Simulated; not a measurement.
# B on Zr(0001): change of the work function, part 3 of 4

How does B on the fcc site change the work function of Zr(0001) as the layer fills?

Plane-wave DFT, PBE, built-in PAW.

So far, work function, upper face (eV): step 2 (the clean slab) 4.17; step 3 (37 atoms, coverage 0.111 ML, cell 3x3) 4.45.

## Step 4: Adsorbate added, k-mesh 6×6×1, coverage 0.25 ML

System of this step: B/Zr(0001). The cell holds 17 atoms: 16 Zr and 1 B. Its edges and angles: a = 6.460 Å, b = 6.460 Å, c = 27.592 Å, α = 90.0°, β = 90.0°, γ = 60.0°. Vacuum lies along c.

Another coverage, to see how the dipoles act on each other as their distance changes.

The input, input.yaml:

```yaml
crystal:
  lattice:
    - [6.46, 0.0, 0.0]
    - [3.23, 5.5945241084, 0.0]
    - [0.0, 0.0, 27.5922279487]
  atoms:
    - { symbol: Zr, position: [0.3333333333, 0.3333333333, 0.3261788072] }
    - { symbol: Zr, position: [0.0, 0.0, 0.4194186501] }
    - { symbol: Zr, position: [0.3333333333, 0.3333333333, 0.5162670814] }
    - { symbol: Zr, position: [0.0, 0.0, 0.6046852867] }
    - { symbol: Zr, position: [0.3333333333, 0.8333333333, 0.3261788072] }
    - { symbol: Zr, position: [0.0, 0.5, 0.4194186501] }
    - { symbol: Zr, position: [0.3333333333, 0.8333333333, 0.5162670814] }
    - { symbol: Zr, position: [0.0, 0.5, 0.6046852867] }
    - { symbol: Zr, position: [0.8333333333, 0.3333333333, 0.3261788072] }
    - { symbol: Zr, position: [0.5, 0.0, 0.4194186501] }
    - { symbol: Zr, position: [0.8333333333, 0.3333333333, 0.5162670814] }
    - { symbol: Zr, position: [0.5, 0.0, 0.6046852867] }
    - { symbol: Zr, position: [0.8333333333, 0.8333333333, 0.3261788072] }
    - { symbol: Zr, position: [0.5, 0.5, 0.4194186501] }
    - { symbol: Zr, position: [0.8333333333, 0.8333333333, 0.5162670814] }
    - { symbol: Zr, position: [0.5, 0.5, 0.6046852867] }
    - { symbol: B, position: [0.1666666667, 0.1666666667, 0.6738211928] }
kpoints:
  mp_grid: { grid: [6, 6, 1] }
hamiltonian:
  xc: pbe
scf:
  occupations: { method: fermi_dirac, width: 0.1 }
  convergence: { dr2_threshold: 1.0e-08 }
efield:
  axis: 3
  dipole_correction: true
  ramp_position: 0.97
  ramp_width: 0.06
relax:
  f_tol: 0.02
  max_steps: 60
  constraints: [{ sites: [0, 1, 4, 5, 8, 9, 12, 13] }]
output:
  dos: { projected: true, e_range: [-8, 4] }
  write_potential: true
  write_density: true
  volumetric_format: npy
  elf: true
```

On the command line:

```bash
dft run input.yaml --threads 4 --pin off --max-ram 16384MiB --backend cpu --events-out ev --progress --plain --runs-dir out
```

Numbers of over 12 decimals in the logs are rounded to 6 here.

The log of the run:

```text
[...]
Crystal: 17 atoms, lattice volume = 997.200 Å³
Basis set: ecut = 420 eV, 19557 PW (Γ), exchange–correlation on 90×90×384 points (8 copies of the dense FFT grid, shifted against one another)
Bands: 117, of which v1, the nominal top of the filled ones, is band 98 counted from 1 (97 counted from 0)
Symmetry: 6 space group operations
[...]
k-points: 7 of 36 (time reversal used)
[...]
SCF iter   1: F=—  HF=-67088.078924 eV  |F-HF|=—  |Δ(HF+E_count)|=         —  Δρ=4.13e-3  dr2=1.23e0  ethr=1.77e-3  p=-0.161 e·Å  D=-2.92e-2 V/Å  ΔV_dip=0.81 eV  dr2_dipole=1.36e-1  V_vac-E_F(+/−)=4.92/4.12 eV  ⟨swp⟩=9.3  Hψ=3933  notcnv=0
[...]
SCF iter   9: F=-67088.055312 eV  HF=-67088.055312 eV  |F-HF|=2.59e-9  |Δ(HF+E_count)|=   2.83e-8  Δρ=5.28e-7  dr2=7.91e-9  ethr=5.13e-12  p=-0.181 e·Å  D=-3.29e-2 V/Å  ΔV_dip=0.91 eV  dr2_dipole=6.66e-13  V_vac-E_F(+/−)=5.08/4.18 eV  ⟨swp⟩=10.3  Hψ=6422  notcnv=0
SCF 1 converged in 9 iterations: F = -67088.055312 eV  dr2 = 7.91e-9
[...]
relax step   1: F+E_penalty+E_count = -67088.05531200 eV  Δ(F+E_penalty+E_count) = +0.000e0 eV  max|allowed force component| = 2.616e0 eV/Å  Δτ_max = 0.0000 Å  (9 SCF iters, accepted)
[...]
SCF iter  10: F=-67088.799028 eV  HF=-67088.799028 eV  |F-HF|=3.55e-9  |Δ(HF+E_count)|=   3.02e-8  Δρ=4.96e-7  dr2=3.62e-9  ethr=5.13e-12  p=-0.171 e·Å  D=-3.10e-2 V/Å  ΔV_dip=0.85 eV  dr2_dipole=2.62e-10  V_vac-E_F(+/−)=5.03/4.18 eV  ⟨swp⟩=8.3  Hψ=7103  notcnv=0
SCF 2 converged in 10 iterations: F = -67088.799028 eV  dr2 = 3.62e-9
relax step   2: F+E_penalty+E_count = -67088.79902759 eV  Δ(F+E_penalty+E_count) = -7.437e-1 eV  max|allowed force component| = 1.873e0 eV/Å  Δτ_max = 0.1950 Å  (10 SCF iters, accepted)
[...]
SCF iter  10: F=-67089.023380 eV  HF=-67089.023380 eV  |F-HF|=3.25e-9  |Δ(HF+E_count)|=   7.97e-9  Δρ=2.46e-7  dr2=1.32e-9  ethr=1.00e-12  p=-0.149 e·Å  D=-2.70e-2 V/Å  ΔV_dip=0.75 eV  dr2_dipole=9.69e-11  V_vac-E_F(+/−)=4.93/4.18 eV  ⟨swp⟩=8.9  Hψ=4955  notcnv=0
SCF 3 converged in 10 iterations: F = -67089.023380 eV  dr2 = 1.32e-9
relax step   3: F+E_penalty+E_count = -67089.02338034 eV  Δ(F+E_penalty+E_count) = -2.244e-1 eV  max|allowed force component| = 1.391e0 eV/Å  Δτ_max = 0.2000 Å  (10 SCF iters, accepted)
[...]
relax step   4: F+E_penalty+E_count = -67089.15630718 eV  Δ(F+E_penalty+E_count) = -1.329e-1 eV  max|allowed force component| = 5.359e-1 eV/Å  Δτ_max = 0.1998 Å  (10 SCF iters, accepted)
[...]
relax step   5: F+E_penalty+E_count = -67089.19019755 eV  Δ(F+E_penalty+E_count) = -3.389e-2 eV  max|allowed force component| = 9.335e-2 eV/Å  Δτ_max = 0.0519 Å  (10 SCF iters, accepted)
SCF iter   1: F=—  HF=-67089.193398 eV  |F-HF|=—  |Δ(HF+E_count)|=         —  Δρ=4.95e-4  dr2=1.43e-2  ethr=1.90e-4  p=-0.129 e·Å  D=-2.35e-2 V/Å  ΔV_dip=0.65 eV  dr2_dipole=4.54e-4  V_vac-E_F(+/−)=4.83/4.18 eV  ⟨swp⟩=2.1  Hψ=1090  notcnv=0
[...]
SCF iter   8: F=-67089.192022 eV  HF=-67089.192022 eV  |F-HF|=5.25e-9  |Δ(HF+E_count)|=   6.80e-9  Δρ=2.95e-7  dr2=2.27e-9  ethr=5.13e-12  p=-0.127 e·Å  D=-2.30e-2 V/Å  ΔV_dip=0.63 eV  dr2_dipole=2.66e-10  V_vac-E_F(+/−)=4.81/4.18 eV  ⟨swp⟩=9.3  Hψ=5660  notcnv=0
SCF 6 converged in 8 iterations: F = -67089.192022 eV  dr2 = 2.27e-9
relax step   6: F+E_penalty+E_count = -67089.19202166 eV  Δ(F+E_penalty+E_count) = -1.824e-3 eV  max|allowed force component| = 7.763e-3 eV/Å  Δτ_max = 0.0127 Å  (8 SCF iters, accepted)
[...]
SCF converged after 8 iterations
Free energy (F): -67089.192022 eV
[...]
Internal energy: -67088.333336 eV  (E = F + TS)
E sigma→0 (E₀):  -67088.762679 eV
Entropy (-TS):   -0.858685 eV (-50.511 meV/atom)
Fermi energy:    2.568097 eV
Dipole field:    D = -0.022966 V/Å  (p = -0.126561 e·Å, saw-weighted, corrected)
Work function:   Φ+ = 4.8148 eV   Φ− = 4.1811 eV
[...]
--- Forces (eV/Å), atoms counted from 1 ---
  atom   1  Zr    -0.02850790    -0.01645905     0.44693268
  atom   2  Zr     0.01367549     0.00789555    -0.47121658
  atom   3  Zr     0.00147760     0.00085309     0.00515409
  atom   4  Zr     0.00084553     0.00048816     0.00446751
  atom   5  Zr    -0.00000000     0.03291809     0.44693268
  atom   6  Zr    -0.00000000    -0.01579110    -0.47121658
  atom   7  Zr     0.00000000    -0.00170619     0.00515409
  atom   8  Zr    -0.00000000    -0.00097633     0.00446751
  atom   9  Zr     0.02850790    -0.01645905     0.44693268
  atom  10  Zr    -0.01367549     0.00789555    -0.47121658
  atom  11  Zr    -0.00147760     0.00085309     0.00515409
  atom  12  Zr    -0.00084553     0.00048816     0.00446751
  atom  13  Zr    -0.00000000    -0.00000000     0.41957630
  atom  14  Zr    -0.00000000     0.00000000    -0.36344448
  atom  15  Zr     0.00000000    -0.00000000     0.00128087
  atom  16  Zr     0.00000000    -0.00000000    -0.00565861
  atom  17  B     -0.00000000     0.00000000    -0.00776344
  max |Σ_I F_I| component: 3.74e-6 eV/Å
--- Band table (eV; the first three rows and the last of 7) ---
  k-point 0: bands = [... 94 lower, 2.9159, 2.9159, 2.9406, 3.1485, 3.2161, 3.3259, 3.3259, 3.4564, ... 15 higher]
  k-point 1: bands = [... 94 lower, 2.7962, 2.8582, 2.8611, 2.9139, 3.0285, 3.0953, 3.1341, 3.2488, ... 15 higher]
  k-point 2: bands = [... 94 lower, 2.4221, 2.5620, 2.5719, 2.6378, 2.6860, 2.7595, 2.8008, 2.8684, ... 15 higher]
  k-point 6: bands = [... 94 lower, 2.0778, 2.1178, 2.1335, 2.2721, 2.4741, 2.4893, 2.4989, 2.6025, ... 15 higher]
--- Relaxed structure (6 steps of the walk, 6 accepted, 0 SCFs on fresh bases) ---
  F+E_penalty+E_count = -67089.19202166 eV   max|allowed force component| = 7.763e-3 eV/Å
  atoms:
    - { symbol: Zr, position: [0.333333, 0.333333, 0.326179] }
    - { symbol: Zr, position: [2.6667121670171398e-17, 2.6667121670171407e-17, 0.419419] }
    - { symbol: Zr, position: [0.337987, 0.337987, 0.516904] }
    - { symbol: Zr, position: [-0.00139989, -0.00139989, 0.605820] }
    - { symbol: Zr, position: [0.333333, 0.833333, 0.326179] }
    - { symbol: Zr, position: [-5.551115123125783e-17, 0.500000, 0.419419] }
    - { symbol: Zr, position: [0.337987, 0.824026, 0.516904] }
    - { symbol: Zr, position: [-0.00139989, 0.502800, 0.605820] }
    - { symbol: Zr, position: [0.833333, 0.333333, 0.326179] }
    - { symbol: Zr, position: [0.5, 2.6667121670171407e-17, 0.419419] }
    - { symbol: Zr, position: [0.824026, 0.337987, 0.516904] }
    - { symbol: Zr, position: [0.502800, -0.00139989, 0.605820] }
    - { symbol: Zr, position: [0.833333, 0.833333, 0.326179] }
    - { symbol: Zr, position: [0.500000, 0.500000, 0.419419] }
    - { symbol: Zr, position: [0.833333, 0.833333, 0.511816] }
    - { symbol: Zr, position: [0.500000, 0.500000, 0.612047] }
    - { symbol: B, position: [0.166667, 0.166667, 0.651745] }
```

The job ended after 2.6 min (4 threads of Arm Neoverse V1, shared host; peak memory 2.8 GiB).

Step by step:

| step | energy less that of the first step (eV) | largest force component (eV/Å) |
| --- | --- | --- |
| 1 | 0.0000 | 2.6162 |
| 2 | -0.7437 | 1.8733 |
| 3 | -0.9681 | 1.3914 |
| 4 | -1.1010 | 0.5359 |
| 5 | -1.1349 | 0.0934 |
| 6 | -1.1367 | 0.0078 |

The run keeps the 6 symmetry operations that it works with, so distortions that break them were not tested.

The atoms that moved most (Å):

| atom | dx | dy | dz | length |
| --- | --- | --- | --- | --- |
| B17 | 0.000 | 0.000 | -0.609 | 0.609 |
| Zr16 | 0.000 | 0.000 | 0.203 | 0.203 |
| Zr15 | 0.000 | 0.000 | -0.123 | 0.123 |
| Zr11 | -0.045 | 0.026 | 0.018 | 0.055 |
| Zr3 | 0.045 | 0.026 | 0.018 | 0.055 |
| Zr7 | 0.000 | -0.052 | 0.018 | 0.055 |
| Zr8 | 0.000 | 0.016 | 0.031 | 0.035 |
| Zr4 | -0.014 | -0.008 | 0.031 | 0.035 |

The relaxed structure:

```xyz
17
Lattice="6.4600 0.0000 0.0000 3.2300 5.5945 0.0000 0.0000 0.0000 27.5922" Properties=species:S:1:pos:R:3
Zr    3.2300    1.8648    9.0000
Zr    0.0000    0.0000   11.5727
Zr    3.2751    1.8909   14.2625
Zr   -0.0136   -0.0078   16.7159
Zr    4.8450    4.6621    9.0000
Zr    1.6150    2.7973   11.5727
Zr    4.8450    4.6100   14.2625
Zr    1.6150    2.8129   16.7159
Zr    6.4600    1.8648    9.0000
Zr    3.2300    0.0000   11.5727
Zr    6.4149    1.8909   14.2625
Zr    3.2436   -0.0078   16.7159
Zr    8.0750    4.6621    9.0000
Zr    4.8450    2.7973   11.5727
Zr    8.0750    4.6621   14.1221
Zr    4.8450    2.7973   16.8877
B     1.6150    0.9324   17.9831
```

This step gave:

```yaml
energy_at_zero_smearing: -67088.7627 eV
work_function_upper_face: 4.815 eV
work_function_lower_face: 4.181 eV
dipole_along_the_normal: -0.1266 e·Å
step_between_the_vacuum_levels: 0.6337 eV
```

The density of states has structure finer than the step of the table below, so its rows give means over 0.25 eV, whole bins alone (the curve runs from -8 to 1.05 eV). Peaks (eV: height): -2.740: 42.5, -1.290: 52.3, -0.990: 41.2, -0.810: 48.6, -0.750: 59.5, -0.120: 43.8, -0.060: 53.3.

The density of states by energy, zero at the Fermi level; means over each step:

| energy (eV) | density of states (states/eV a cell) |
| --- | --- |
| -6.25 | 0 |
| -6.00 | 0.222 |
| -5.75 | 2.52 |
| -5.50 | 6.68 |
| -5.25 | 0 |
| -5.00 | 0.591 |
| -4.75 | 1.24 |
| -4.50 | 1.36 |
| -4.25 | 1.41 |
| -4.00 | 2.82 |
| -3.75 | 2.55 |
| -3.50 | 3.72 |
| -3.25 | 4.42 |
| -3.00 | 5.56 |
| -2.75 | 14.5 |
| -2.50 | 15.2 |
| -2.25 | 20.3 |
| -2.00 | 21.1 |
| -1.75 | 18.2 |
| -1.50 | 14.5 |
| -1.25 | 22.4 |
| -1.00 | 23.7 |
| -0.75 | 29.8 |
| -0.50 | 19.5 |
| -0.25 | 23.5 |
| 0.00 | 27.9 |
| 0.25 | 30.0 |
| 0.50 | 26.4 |
| 0.75 | 27.5 |

Projected DOS per atom over height of the atomic layer and energy from the Fermi level. Layers: Zr4 Zr4 Zr4 Zr4 B from below.

Ten even steps from '0' (0.00 states/eV) to '9' (2.16 states/eV), each cell a mean:
```
98771
96672
95573
74465
77775
65564
34442
57642
35531
23321
11100
10100
00000
00000
00000
00014
00015
00000
00000
00000
00000
00000
```
Columns: height of the atomic layer (Å) from 9 to 18.0 (not evenly spaced); rows upwards: energy from the Fermi level (eV) from -7.96 to 1.04.

ELF in the ca plane at fractional y = 0.000, with atoms of Zr within 0.2 Å of it. It is the smooth field of the valence electrons, not physical close to the nuclei.

Values, 9 rows by 16 columns, each cell a mean:
```
0.43 0.47 0.65 0.31 0.42 0.48 0.41 0.66 0.29 0.06 0.02 0.00 0.00 0.00 0.00 0.00
0.22 0.27 0.26 0.26 0.24 0.21 0.25 0.27 0.24 0.15 0.02 0.00 0.00 0.00 0.00 0.00
0.22 0.31 0.21 0.28 0.28 0.22 0.27 0.20 0.31 0.19 0.03 0.00 0.00 0.00 0.00 0.00
0.36 0.40 0.64 0.27 0.32 0.38 0.35 0.68 0.24 0.06 0.02 0.00 0.00 0.00 0.00 0.00
0.53 0.55 0.52 0.37 0.61 0.65 0.48 0.51 0.36 0.17 0.07 0.01 0.00 0.00 0.00 0.00
0.29 0.31 0.51 0.25 0.24 0.30 0.28 0.50 0.44 0.61 0.21 0.02 0.00 0.00 0.00 0.00
0.21 0.35 0.21 0.35 0.22 0.21 0.29 0.31 0.80 0.77 0.30 0.03 0.00 0.00 0.00 0.00
0.25 0.27 0.38 0.25 0.19 0.24 0.25 0.38 0.54 0.68 0.25 0.03 0.00 0.00 0.00 0.00
0.50 0.53 0.58 0.35 0.55 0.61 0.46 0.57 0.35 0.26 0.10 0.01 0.00 0.00 0.00 0.00
```
Columns run along c (16.0 Å, from fractional 0.34 to 0.92 of the cell), rows up along a (6.5 Å). Atoms in or near the plane, at fractional coordinates: Zr at (0.42, 0.00), Zr at (0.61, 0.00), Zr at (0.42, 0.50), Zr at (0.61, 0.50).

Electrostatic potential energy in the ca plane at fractional y = 0.000, with atoms of Zr within 0.2 Å of it. With pseudopotentials it is smooth inside the atoms' cores, unlike the true potential.

Ten even steps from '0' (-63 eV) to '9' (7 eV), each cell a mean:
```
99973001589999999730005899999999999999999999
99986335789998999863247899999999999999999999
89998778899888889987778999999999999999999999
78999999999877789999899999999999999999999999
78999989999877789999899999999999999999999999
89998778899888889987778999999999999999999999
99986324789998999863247899999999999999999999
99973001589999999740005899999999999999999999
99972000589999999730004899999999999999999999
99974102689999999851026899999999999999999999
89987656899988899876568999999999999999999999
88999888999887889998889999999999999999999999
78999999999877789999999999999999999999999999
88999888999887889998889999999999999999999999
89987656899988899876568999999999999999999999
99974102689999999851026899999999999999999999
99972000589999999730004899999999999999999999
```
Columns run along c (16.0 Å, from fractional 0.34 to 0.92 of the cell; values clipped at the 3rd and 97th percentile), rows up along a (6.5 Å). Atoms in or near the plane, at fractional coordinates: Zr at (0.42, 0.00), Zr at (0.61, 0.00), Zr at (0.42, 0.50), Zr at (0.61, 0.50).

Valence density in the ca plane at fractional y = 0.000, with atoms of Zr within 0.2 Å of it. It is the smooth field of the valence electrons, not physical close to the nuclei.

Ten steps, logarithmic in the rise over the least value, from '0' (0.0 e/Å³) to '9' (3.9 e/Å³), each cell a mean:
```
33458999743333333589997421000000000000000000
33346887533344333468985311000000000000000000
43334555433445433345553211000000000000000000
54333333333456543333333211000000000000000000
54333333333456543333333211000000000000000000
43334555433445433345653211000000000000000000
33346898543344433468986311000000000000000000
33458999743333333589997421000000000000000000
33469999743333334589998421000000000000000000
33358999643333333479997432100000000000000000
43345776433334433356765432110000000000000000
43333444333345543334444443210000000000000000
54333333333355543333444543210000000000000000
43333444333345543334444443210000000000000000
43345776433334433356765432110000000000000000
33358999643333333479997432100000000000000000
33469999743333334589998421000000000000000000
```
Columns run along c (16.0 Å, from fractional 0.34 to 0.92 of the cell), rows up along a (6.5 Å). Atoms in or near the plane, at fractional coordinates: Zr at (0.42, 0.00), Zr at (0.61, 0.00), Zr at (0.42, 0.50), Zr at (0.61, 0.50).

The relaxation took 6 steps and lowered the energy by 1.1 eV; the largest force on the free atoms ends at 0.0078 eV/Å.

By hand: a sheet of dipoles makes a step −p/(ε₀A) in the electron's potential. With e/ε₀ = 180.95 V·Å, p = -0.1266 e·Å and A = 36.14 Å², that is −180.95 × (-0.1266) / 36.14 = +0.634 eV, and the two vacuum levels of the run differ by +0.634 eV.

The covered face has 4.81 eV, +0.65 eV against the clean one; the bare back face has moved by +0.00 eV, a measure of how thin the slab is.

## Step 5: Adsorbate added, k-mesh 6×6×1, coverage 0.5 ML

System of this step: B/Zr(0001). The cell holds 18 atoms: 16 Zr and 2 B. Its edges and angles: a = 6.460 Å, b = 6.460 Å, c = 27.592 Å, α = 90.0°, β = 90.0°, γ = 60.0°. Vacuum lies along c.

Another coverage, to see how the dipoles act on each other as their distance changes.

input.yaml, as its differences from that of step 4:

```diff
@@ -23,2 +23,3 @@
     - { symbol: B, position: [0.1666666667, 0.1666666667, 0.6738211928] }
+    - { symbol: B, position: [0.6666666667, 0.1666666667, 0.6738211928] }
 kpoints:
```

The log of the run:

```text
[...]
Crystal: 18 atoms, lattice volume = 997.200 Å³
Basis set: ecut = 420 eV, 19557 PW (Γ), exchange–correlation on 90×90×384 points (8 copies of the dense FFT grid, shifted against one another)
Bands: 119, of which v1, the nominal top of the filled ones, is band 99 counted from 1 (98 counted from 0)
Symmetry: 4 space group operations
[...]
- { symbol: Zr, position: [0.00595556, 0.488089, 0.614794] }
[...]
- { symbol: Zr, position: [0.833333, 0.8333333333, 0.326179] }
    - { symbol: Zr, position: [0.5, 0.5, 0.4194186501] }
    - { symbol: Zr, position: [0.829664, 0.840672, 0.511853] }
    - { symbol: Zr, position: [0.505956, 0.488089, 0.614794] }
    - { symbol: B, position: [0.197145, 0.105709, 0.652810] }
    - { symbol: B, position: [0.697145, 0.105709, 0.652810] }
[key lines of the parts left out:]
SCF converged after 7 iterations
Free energy (F): -67243.575941 eV
Fermi energy:    2.615445 eV
Dipole field:    D = -0.025929 V/Å  (p = -0.142890 e·Å, saw-weighted, corrected)
Work function:   Φ+ = 4.9075 eV   Φ− = 4.1921 eV
```

It took 6.8 min on 4 threads; peak memory 3.3 GiB.

Relaxation path:

| step | energy less that of the first step (eV) | largest force component (eV/Å) |
| --- | --- | --- |
| 1 | 0.0000 | 2.2372 |
| 2 | -1.4089 | 1.3479 |
| 3 | -1.7833 | 0.3362 |
| 4 | -1.8935 | 0.2154 |
| 5 | -1.9447 | 0.1799 |
| 6 | -1.9645 | 0.0657 |
| 7 | -1.9690 | 0.0340 |
| 8 | -1.9699 | 0.0101 |
| 9 | -1.9700 | 0.0028 |

The run keeps the 4 symmetry operations that it works with, so distortions that break them were not tested.

The atoms that moved most (Å):

| atom | dx | dy | dz | length |
| --- | --- | --- | --- | --- |
| B18 | 0.000 | -0.341 | -0.580 | 0.673 |
| B17 | 0.000 | -0.341 | -0.580 | 0.673 |
| Zr8 | 0.000 | -0.067 | 0.279 | 0.287 |
| Zr16 | 0.000 | -0.067 | 0.279 | 0.287 |
| Zr11 | 0.000 | 0.152 | 0.050 | 0.160 |
| Zr3 | 0.000 | 0.152 | 0.050 | 0.160 |
| Zr7 | 0.000 | 0.041 | -0.122 | 0.129 |
| Zr15 | 0.000 | 0.041 | -0.122 | 0.129 |

Final coordinates:

```
Zr B
1.0
     6.46000    0.00000    0.00000
     3.23000    5.59452    0.00000
     0.00000    0.00000   27.59223
Zr B
16 2
Direct
  0.33333 0.33333 0.32618
  0.00000 0.00000 0.41942
  0.31971 0.36059 0.51807
  0.01048 0.97903 0.60280
  0.33333 0.83333 0.32618
  0.00000 0.50000 0.41942
  0.32966 0.84067 0.51185
  0.00596 0.48809 0.61479
  0.83333 0.33333 0.32618
  0.50000 0.00000 0.41942
  0.81971 0.36059 0.51807
  0.51048 0.97903 0.60280
  0.83333 0.83333 0.32618
  0.50000 0.50000 0.41942
  0.82966 0.84067 0.51185
  0.50596 0.48809 0.61479
  0.19715 0.10571 0.65281
  0.69715 0.10571 0.65281
```

[end of part 3 of 4]

[Logs are printed without paths, hosts, clocks, repeated set-up lines and the standing remarks that a program may print on its own settings, such as how far it seeks lower states.]

[Hosts, paths, dates, database ids (printed as entryN), source tags and the programs' standing remarks are cut or masked in the printed files.]

[Maps of the electrostatic potential energy from the program leave out the sawtooth potential of an applied field or a dipole correction, so their vacuum need not be flat; planar profiles and work functions include it.]

[The density of states shown here was stored with 400 of the rows of the run's finer table, so its peaks can read low, often by over a quarter, or be missed, and its means over a window can be off by a tenth or more.]
